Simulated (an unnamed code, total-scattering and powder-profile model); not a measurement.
# Cell from a noisy scan: Be3Ga

Simulated profile: kinematic lines, pseudo-Voigt shape with a Gaussian part from the instrument and a Lorentzian part 0.9λ/(D cos θ) + 4ε tan θ from the sample; no absorption or asymmetry.

Set-up: Cu Kα1+Kα2 X-rays, λ = 1.5406 Å (Kα1); 5° to 80° in steps of 0.02°; instrument width H² = U tan²θ + V tan θ + W with U = 0.0258, V = -0.00673, W = 0.00662 deg²; strongest peak 100000 counts, Poisson noise, background 1 % of it at low angle. The phase is pure Be3Ga. The structure is made up (other elements in a known structure type) and was relaxed with DFT (PBEsol) in that symmetry; it need not be stable. Peaks picked from the smoothed scan:

```tsv
2θ (°)	height	FWHM (°)
25.849	100.0	0.146
36.873	59.4	0.191
45.571	31.3	0.231
53.127	12.4	0.267
59.994	16.2	0.301
66.413	10.2	0.338
78.454	4.4	0.417
```

Picked widths are read at half the prominence, so those of peaks with close neighbours or at the end of the range are artefacts. Each line has a Kα2 partner, which isn't picked apart here.

Q: What cell do the peaks give, and how far can it be trusted?

On cubic axes (1/d² = (h² + k² + l²)/a²) the peaks free of neighbours at other d are 25.849° = 100, 36.873° = 110, 45.571° = 111, 53.127° = 200, 59.994° = 210, 66.413° = 211, 78.454° = 220. Least squares on the picked positions gives a = 3.4451 Å, r.m.s. 0.0043° in 2θ. Where Kα1 and Kα2 aren't resolved the maximum lies above the Kα1 position, which biases the cell low.

The simulation used a = 3.4457 Å in Pm-3m, with microstrain 0.001; 7 lines above 0.2 % of the strongest lie in the range and 7 maxima were picked. The fitted edges miss the true ones by up to 0.0005 Å.

In the true structure no condition holds for general hkl: the lattice is primitive. The space group sets no further condition on zones or rows. Absences alone leave P23, Pm-3, P432, P-43m and Pm-3m; intensities must choose among them.

Cost of the run (unnamed code, cell relaxation, PBEsol, Be3Ga, 4 atoms, k-mesh 7×7×7, cutoff 420 eV): 2 s of wall time on 4 threads of Arm Neoverse V1, shared host.

[Logs are printed without paths, hosts, clocks, repeated set-up lines and the standing remarks that a program may print on its own settings, such as how far it seeks lower states.]

[A formula made up here can match a known compound.]
